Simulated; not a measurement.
### Pd-Au Mackay icosahedron of 55 atoms (random alloy): support functions against a reference

The cell holds 55 atoms: 38 Au and 17 Pd. Cell: a = 18.359 Å, b = 18.359 Å, c = 18.359 Å, α = 90.0°, β = 90.0°, γ = 90.0°. It derives from Pd and Au. Mackay icosahedron of 55 atoms at a = 3.89 A, 9 A of vacuum, 38 atoms Au at random; every coordinate displaced by a Gaussian of 0.03 A. Vacuum lies along a, b and c.

- method: Kohn-Sham DFT, PBE, PAW (set soft_2, large core), plane waves (and 2 further levels or steps)
- program: unnamed code
- settings of one run: cutoff 420 eV, 1×1×1 k-mesh, cold occupations, smearing width 0.15 eV
- cost: 4 runs, 8.1 min in all on 8 threads of Arm Neoverse V2, shared host (the runs of this entry)
- notes: The program’s warnings: datasets by core and xc potential rough in thin density. The geometry was built by rule, was displaced at random and isn’t relaxed at this level: its force components are 0.41 eV/Å r.m.s. The host structure and its lattice constant were typed by rule, without a check against the phase diagram. Beside vacuum, support functions can miss their usual error bounds without a warning. The main run has no spin polarisation, so any moments at edges, vacancies or dangling bonds can’t form in it. Spin–orbit coupling is left out, which matters for the levels of the heavy elements.
- free energy per atom: -9478.5547 eV/atom
- r.m.s. force component: 0.4127 eV/Å
- wall time of the 3 DFT runs: 8 min

Against plane waves at 420 eV, the forces differ by 1.7 meV/Å (0.42 %) with support functions medium. At 55 atoms the fastest of the runs at a preset level, support functions low, takes roughly 2.3 times the time of plane waves (whose run also made extra analyses, so the like-for-like ratio is larger), in 22 SCF cycles against 19.

[Hosts, paths, dates, database ids (printed as entryN), source tags and the programs' standing remarks are cut or masked in the printed files.]
